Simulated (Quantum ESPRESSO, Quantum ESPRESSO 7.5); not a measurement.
## SiC, zinc blende or diamond type, strained in the (001) plane, stepped through biaxial strain in the plane

Wanted: a table for SiC, zinc blende or diamond type, strained in the (001) plane against biaxial strain in the plane, and what can be fitted to it.

Main program and level: Quantum ESPRESSO 7.5; plane-wave DFT, PBE, GBRV ultrasoft pseudopotentials.

### Step 1. Set-up

It takes space group F-43m (No. 216, cubic). Conventional cell: a = 4.380 Å, b = 4.380 Å, c = 4.380 Å, α = 90.00°, β = 90.00°, γ = 90.00°. Si has 4 C at 1.90 Å nearest. C has 4 Si at 1.90 Å nearest. Farther neighbours are not listed.

Set-up: The cubic cell is relaxed first; each member is held at its strain in the plane while the axis along [001] relaxes. pwcond (ikind = 0) gives the complex bands along [001] at three points across. Fixed occupations.

Members -2, -1, 0, 1 and 2 took the same steps and show in the table alone.

### Step 2. Variable-cell relaxation of the reference

The bulk crystal is relaxed in cell and atoms; the members are built on its lattice constants.

File ref.vc.in:

```
&control
  prefix = 'ref.vc'
  outdir = './out'
  pseudo_dir = './pseudo'
  nstep = 40
  forc_conv_thr = 0.001
  calculation = 'vc-relax'
/
&system
  ibrav = 0
  nat = 4
  ntyp = 2
  ecutwfc = 50
  ecutrho = 250
  occupations = 'fixed'
/
&electrons
  conv_thr = 1e-10
  mixing_beta = 0.6
  electron_maxstep = 120
/
&ions
/
&cell
  press_conv_thr = 0.2
/
ATOMIC_SPECIES
  Si  28.0850  si_pbe_v1.uspp.F.UPF
  C   12.0110  c_pbe_v1.2.uspp.F.UPF
CELL_PARAMETERS angstrom
  3.09712770159708 0.00000000000000 0.00000000000000
  0.00000000000000 3.09712770159708 0.00000000000000
  0.00000000000000 0.00000000000000 4.38000000000000
ATOMIC_POSITIONS crystal
  Si  0.000000000000 0.000000000000 0.000000000000
  C   0.500000000000 0.000000000000 0.250000000000
  Si  0.500000000000 0.500000000000 0.500000000000
  C   0.000000000000 0.500000000000 0.750000000000
K_POINTS automatic
  8 8 6 0 0 0
```

Command:

```sh
$ OMP_NUM_THREADS=1 mpirun -n 4 pw.x -nk 4 -in ref.vc.in > ref.vc.out
```

The program printed:

```text
Program PWSCF v.7.5 starts
[citation notice left out]

     Parallel version (MPI & OpenMP), running on       4 processor cores
     Number of MPI processes:                 4
     Threads/MPI process:                     1

     MPI processes distributed on     1 nodes
[...]
Current dimensions of program PWSCF are:
     Max number of different atomic species (ntypx) = 10
     Max number of k-points (npk) =  40000
     Max angular momentum in pseudopotentials (lmaxx) =  4
     Found identity + ( -0.5000 -0.5000 -0.5000) symmetry
     This is a supercell, fractional translations are disabled
     Message from routine setup:
     using ibrav=0 with symmetry is DISCOURAGED, use correct ibrav instead

     K-points division:     npool     =       4
     Subspace diagonalization in iterative solution of the eigenvalue problem:
     a serial algorithm will be used

     G-vector sticks info
     --------------------
     sticks:   dense  smooth     PW     G-vecs:    dense   smooth      PW
     Sum         673     553    177                18841    13637    2405

     Using Slab Decomposition

     bravais-lattice index     =            0
     lattice parameter (alat)  =       5.8527  a.u.
     unit-cell volume          =     283.5234 (a.u.)^3
     number of atoms/cell      =            4
     number of atomic types    =            2
     number of electrons       =        16.00
     number of Kohn-Sham states=            8
     kinetic-energy cutoff     =      50.0000  Ry
     charge density cutoff     =     250.0000  Ry
     scf convergence threshold =      1.0E-10
     mixing beta               =       0.6000
     number of iterations used =            8  plain     mixing
     energy convergence thresh.=      1.0E-04
     force convergence thresh. =      1.0E-03
     press convergence thresh. =      2.0E-01
     Exchange-correlation= SLA  PW   PBE  PBE
                           (   1   4   3   4   0   0   0)
     nstep                     =           40

     celldm(1)=   5.852723  celldm(2)=   0.000000  celldm(3)=   0.000000
     celldm(4)=   0.000000  celldm(5)=   0.000000  celldm(6)=   0.000000

     crystal axes: (cart. coord. in units of alat)
               a(1) = (   1.000000   0.000000   0.000000 )
               a(2) = (   0.000000   1.000000   0.000000 )
               a(3) = (   0.000000   0.000000   1.414214 )

     reciprocal axes: (cart. coord. in units 2 pi/alat)
               b(1) = (  1.000000  0.000000  0.000000 )
               b(2) = (  0.000000  1.000000  0.000000 )
               b(3) = (  0.000000  0.000000  0.707107 )

     PseudoPot. # 1 for Si read from file:
     ./pseudo/si_pbe_v1.uspp.F.UPF
     Pseudo is Ultrasoft + core correction, Zval =  4.0
     Generated by new atomic code, or converted to UPF format
     Using radial grid of  899 points,  6 beta functions with:
                l(1) =   0
                l(2) =   0
                l(3) =   1
                l(4) =   1
                l(5) =   2
                l(6) =   2
     Q(r) pseudized with  8 coefficients,  rinner =    0.900   0.900   0.900
                                                       0.900   0.900

     PseudoPot. # 2 for C  read from file:
     ./pseudo/c_pbe_v1.2.uspp.F.UPF
     Pseudo is Ultrasoft + core correction, Zval =  4.0
     Generated by new atomic code, or converted to UPF format
     Using radial grid of  721 points,  4 beta functions with:
                l(1) =   0
                l(2) =   0
                l(3) =   1
                l(4) =   1
     Q(r) pseudized with  8 coefficients,  rinner =    1.100   1.100   1.100

     atomic species   valence    mass     pseudopotential
     Si                4.00    28.08500     Si( 1.00)
     C                 4.00    12.01100     C ( 1.00)

      8 Sym. Ops. (no inversion) found

   Cartesian axes

     site n.     atom                  positions (alat units)
         1        Si     tau(   1) = (   0.0000000   0.0000000   0.0000000  )
         2        C      tau(   2) = (   0.5000000   0.0000000   0.3535534  )
         3        Si     tau(   3) = (   0.5000000   0.5000000   0.7071068  )
         4        C      tau(   4) = (   0.0000000   0.5000000   1.0606602  )

     number of k points=    60
                       cart. coord. in units 2pi/alat
        k(    1) = (   0.0000000   0.0000000   0.0000000), wk =   0.0052083
        k(    2) = (   0.0000000   0.0000000   0.1178511), wk =   0.0104167
        k(    3) = (   0.0000000   0.0000000   0.2357023), wk =   0.0104167
        k(    4) = (   0.0000000   0.0000000  -0.3535534), wk =   0.0052083
        k(    5) = (   0.0000000   0.1250000   0.0000000), wk =   0.0208333
        k(    6) = (   0.0000000   0.1250000   0.1178511), wk =   0.0416667
        k(    7) = (   0.0000000   0.1250000   0.2357023), wk =   0.0416667
        k(    8) = (   0.0000000   0.1250000  -0.3535534), wk =   0.0208333
        k(    9) = (   0.0000000   0.2500000   0.0000000), wk =   0.0208333
        k(   10) = (   0.0000000   0.2500000   0.1178511), wk =   0.0416667
[...]
k(   60) = (  -0.5000000  -0.5000000  -0.3535534), wk =   0.0052083

     Dense  grid:    18841 G-vectors     FFT dimensions: (  30,  30,  45)

     Smooth grid:    13637 G-vectors     FFT dimensions: (  27,  27,  40)

     Estimated max dynamical RAM per process >      35.43 MB

     Estimated total dynamical RAM >     127.93 MB

     Initial potential from superposition of free atoms

     starting charge      15.9986, renormalised to      16.0000
     Starting wfcs are   16 randomized atomic wfcs

     total cpu time spent up to now is        2.1 secs

     per-process dynamical memory:    25.0 Mb

     Self-consistent Calculation

     iteration #  1     ecut=    50.00 Ry     beta= 0.60
     Davidson diagonalization with overlap
     ethr =  1.00E-02,  avg # of iterations =  2.0

     total cpu time spent up to now is        2.9 secs

     total energy              =     -41.97879511 Ry
     estimated scf accuracy    <       0.84557890 Ry

     iteration #  2     ecut=    50.00 Ry     beta= 0.60
[...]
total energy              =     -42.22639110 Ry
     estimated scf accuracy    <       0.09893436 Ry

     iteration #  3     ecut=    50.00 Ry     beta= 0.60
[...]
total energy              =     -42.23153136 Ry
     estimated scf accuracy    <       0.00866460 Ry

     iteration #  4     ecut=    50.00 Ry     beta= 0.60
[...]
Si               0.5000000000        0.5000000000        0.5000000000
C                0.0000000000        0.5000000000        0.7500005457
End final coordinates

[...]
Final scf calculation at the relaxed structure.
     The G-vectors are recalculated for the final unit cell
     Results may differ from those at the preceding step.

     G-vector sticks info
     --------------------
     sticks:   dense  smooth     PW     G-vecs:    dense   smooth      PW
     Sum         673     553    177                18841    13517    2405

     Using Slab Decomposition

     bravais-lattice index     =            0
     lattice parameter (alat)  =       5.8527  a.u.
     unit-cell volume          =     283.2528 (a.u.)^3
     number of atoms/cell      =            4
     number of atomic types    =            2
     number of electrons       =        16.00
     number of Kohn-Sham states=            8
     kinetic-energy cutoff     =      50.0000  Ry
     charge density cutoff     =     250.0000  Ry
     scf convergence threshold =      1.0E-12
     mixing beta               =       0.6000
     number of iterations used =            8  plain     mixing
     press convergence thresh. =      2.0E-01
     Exchange-correlation= SLA  PW   PBE  PBE
                           (   1   4   3   4   0   0   0)

     celldm(1)=   5.852723  celldm(2)=   0.000000  celldm(3)=   0.000000
     celldm(4)=   0.000000  celldm(5)=   0.000000  celldm(6)=   0.000000

     crystal axes: (cart. coord. in units of alat)
               a(1) = (   0.999704   0.000000   0.000000 )
               a(2) = (   0.000000   0.999704   0.000000 )
               a(3) = (   0.000000   0.000000   1.413701 )

     reciprocal axes: (cart. coord. in units 2 pi/alat)
               b(1) = (  1.000296 -0.000000  0.000000 )
               b(2) = ( -0.000000  1.000296  0.000000 )
               b(3) = (  0.000000  0.000000  0.707363 )

     PseudoPot. # 1 for Si read from file:
     ./pseudo/si_pbe_v1.uspp.F.UPF
     Pseudo is Ultrasoft + core correction, Zval =  4.0
     Generated by new atomic code, or converted to UPF format
     Using radial grid of  899 points,  6 beta functions with:
                l(1) =   0
                l(2) =   0
                l(3) =   1
                l(4) =   1
                l(5) =   2
                l(6) =   2
     Q(r) pseudized with  8 coefficients,  rinner =    0.900   0.900   0.900
                                                       0.900   0.900

     PseudoPot. # 2 for C  read from file:
     ./pseudo/c_pbe_v1.2.uspp.F.UPF
     Pseudo is Ultrasoft + core correction, Zval =  4.0
     Generated by new atomic code, or converted to UPF format
     Using radial grid of  721 points,  4 beta functions with:
                l(1) =   0
                l(2) =   0
                l(3) =   1
                l(4) =   1
     Q(r) pseudized with  8 coefficients,  rinner =    1.100   1.100   1.100

     atomic species   valence    mass     pseudopotential
     Si                4.00    28.08500     Si( 1.00)
     C                 4.00    12.01100     C ( 1.00)

      8 Sym. Ops. (no inversion) found

   Cartesian axes

     site n.     atom                  positions (alat units)
         1        Si     tau(   1) = (   0.0000000   0.0000000   0.0000000  )
         2        C      tau(   2) = (   0.4998520   0.0000000   0.3534244  )
         3        Si     tau(   3) = (   0.4998520   0.4998520   0.7068503  )
         4        C      tau(   4) = (   0.0000000   0.4998520   1.0602762  )

     number of k points=    60
                       cart. coord. in units 2pi/alat
        k(    1) = (   0.0000000   0.0000000   0.0000000), wk =   0.0052083
        k(    2) = (   0.0000000   0.0000000   0.1178939), wk =   0.0104167
        k(    3) = (   0.0000000   0.0000000   0.2357878), wk =   0.0104167
        k(    4) = (   0.0000000   0.0000000  -0.3536817), wk =   0.0052083
        k(    5) = (  -0.0000000   0.1250370   0.0000000), wk =   0.0208333
        k(    6) = (  -0.0000000   0.1250370   0.1178939), wk =   0.0416667
        k(    7) = (  -0.0000000   0.1250370   0.2357878), wk =   0.0416667
        k(    8) = (  -0.0000000   0.1250370  -0.3536817), wk =   0.0208333
        k(    9) = (  -0.0000000   0.2500740   0.0000000), wk =   0.0208333
        k(   10) = (  -0.0000000   0.2500740   0.1178939), wk =   0.0416667
[...]
k(   60) = (  -0.5001481  -0.5001481  -0.3536817), wk =   0.0052083

     Dense  grid:    18841 G-vectors     FFT dimensions: (  30,  30,  45)

     Smooth grid:    13517 G-vectors     FFT dimensions: (  27,  27,  40)

     Estimated max dynamical RAM per process >      35.71 MB

     Estimated total dynamical RAM >     129.06 MB

     Initial potential from superposition of free atoms

     starting charge      15.9986, renormalised to      16.0000
     Starting wfcs are   16 randomized atomic wfcs

     total cpu time spent up to now is       26.8 secs

     per-process dynamical memory:    41.1 Mb

     Self-consistent Calculation

     iteration #  1     ecut=    50.00 Ry     beta= 0.60
     Davidson diagonalization with overlap
     ethr =  1.00E-06,  avg # of iterations =  9.6

     total cpu time spent up to now is       28.4 secs

     total energy              =     -41.97332062 Ry
     estimated scf accuracy    <       0.86042902 Ry

[...]
iteration # 15     ecut=    50.00 Ry     beta= 0.60
[...]
End of self-consistent calculation

          k = 0.0000 0.0000 0.0000 (  1715 PWs)   bands (ev):

    -6.0030  -1.0479   1.5315   6.1212   6.1212   9.2810   9.2810   9.2814

          k = 0.0000 0.0000 0.1179 (  1719 PWs)   bands (ev):

    -5.8239  -1.9213   2.5372   6.2675   6.2675   8.7357   8.9438   8.9438

          k = 0.0000 0.0000 0.2358 (  1698 PWs)   bands (ev):

    -5.2917  -3.2605   4.2398   6.6951   6.6951   7.4838   8.1823   8.1823

          k = 0.0000 0.0000-0.3537 (  1698 PWs)   bands (ev):

    -4.4236  -4.4236   5.9388   5.9388   7.3643   7.3643   7.3643   7.3643

          k =-0.0000 0.1250 0.0000 (  1703 PWs)   bands (ev):

    -5.8017  -0.9987   1.6857   5.1029   6.2722   8.3727   8.8782   9.2571

          k =-0.0000 0.1250 0.1179 (  1703 PWs)   bands (ev):

    -5.6242  -1.8049   2.5268   5.3807   6.4145   7.5169   8.9528   9.0850

[...]
highest occupied level (ev):     9.2814

!    total energy              =     -42.23505540 Ry
     estimated scf accuracy    <          3.4E-13 Ry

     The total energy is the sum of the following terms:
     one-electron contribution =      10.93860658 Ry
     hartree contribution      =       4.69046058 Ry
     xc contribution           =     -16.19868564 Ry
     ewald contribution        =     -41.66543692 Ry

     convergence has been achieved in  15 iterations

     Forces acting on atoms (cartesian axes, Ry/au):

     atom    1 type  1   force =     0.00000000    0.00000000    0.00000000
     atom    2 type  2   force =     0.00000000    0.00000000   -0.00000061
     atom    3 type  1   force =     0.00000000    0.00000000    0.00000000
     atom    4 type  2   force =     0.00000000    0.00000000    0.00000061

     Total force =     0.000001     Total SCF correction =     0.000000

     Computing stress (Cartesian axis) and pressure

          total   stress  (Ry/bohr**3)                   (kbar)     P=        0.00
   0.00000021  -0.00000000   0.00000000            0.03       -0.00        0.00
  -0.00000000   0.00000021   0.00000000           -0.00        0.03        0.00
   0.00000000   0.00000000  -0.00000037            0.00        0.00       -0.06

[...]
=------------------------------------------------------------------------------=
   JOB DONE.
=------------------------------------------------------------------------------=
```

It took 40 s on 4 MPI ranks of Intel Xeon at 2.70GHz, shared host; peak memory 0.33 GiB.

Little changed from the start: no atom moved by 0.005 Å and no cell edge by 0.1 %.

 The last row is no step: it is a fresh SCF in the final cell with a new plane-wave basis, +0 meV from the row before.

Numbers from this step:

| Item | Value |
| --- | --- |
| free energy | -574.6372 eV |
| valence top, on the run's zero | 9.281 eV |

(Part 1 of 5 ends here.)

[Logs are printed without paths, hosts, clocks, repeated set-up lines and the standing remarks that a program may print on its own settings, such as how far it seeks lower states.]

[Hosts, paths, dates, database ids (printed as entryN), source tags and the programs' standing remarks are cut or masked in the printed files.]

[Maps of the electrostatic potential energy from the unnamed code leave out the sawtooth potential of an applied field or a dipole correction, so their vacuum need not be flat; planar profiles and work functions include it.]
